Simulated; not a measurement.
# Time against size: random wurtzite alloy of AlN and GaN (72 atoms) repeated, support functions

The cell holds 72 atoms: 18 Ga, 36 N and 18 Al. Its edges and angles: a = 9.451 Å, b = 9.452 Å, c = 10.167 Å, α = 90.0°, β = 90.0°, γ = 120.0°. It derives from AlN (wurtzite) and GaN, repeated 3×3×2. Wurtzite AlN, 3 x 3 x 2 conventional cells, 18 of 36 Al sites given to Ga at random (x = 0.500), lattice by Vegard's rule (a = 3.151 Å, c = 5.083 Å); not relaxed, displaced by a Gaussian of 0.02 Å.

Calculated with an electronic-structure code: Kohn-Sham DFT, PBE, PAW (set soft_2), localised support functions (medium); the typed cell is repeated and solved at Γ on 1 × NVIDIA GB200 with 32 threads of Arm Neoverse V2, shared host.

| atoms | wall time divided by the number of SCF cycles (s) | repeats | SCF cycles |
| --- | --- | --- | --- |
| 72 | 0.2114 | 1×1×1 | 14 |
| 576 | 0.866 | 2×2×2 | 15 |
| 1296 | 2.162 | 3×3×2 | 16 |
| 3456 | ? | ? | ? |

Task: Fit a power law of the atom count to the rows given and extrapolate to the withheld row.

**Working.**

A power law y = A x^b is a line in u = ln x and v = ln y.

| u = ln x | v = ln y |
| --- | --- |
| 4.27667 | -1.55387 |
| 6.35611 | -0.143870 |
| 7.16704 | 0.770976 |

With n = 3: mean u = 5.93327, mean v = -0.308921, Σ(u − ū)² = 4.4453, Σ(u − ū)(v − v̄) = 3.4645. Slope b = 3.4645 / 4.4453 = 0.77936; intercept a = v̄ − b ū = -4.9331.

At the withheld row u = 8.148, v = a + b u = 1.417, and y = exp(v).

Prediction at 3456: 4.125 s. The run gave 7.334 s, so the fit is low by 3.2 s (44 % of the value).

The fitted exponent is 0.78. Between neighbouring rows, the withheld one included, the exponents are 0.68, 1.1 and 1.2, so one power law doesn't hold over the range. Among the rows given, the largest relative miss of the fit is at 576, by 0.15 s (18 %).

Limits: One run a row; fixed overheads weigh on the small cells.

[Hosts, paths, dates, database ids (printed as entryN), source tags and the programs' standing remarks are cut or masked in the printed files.]
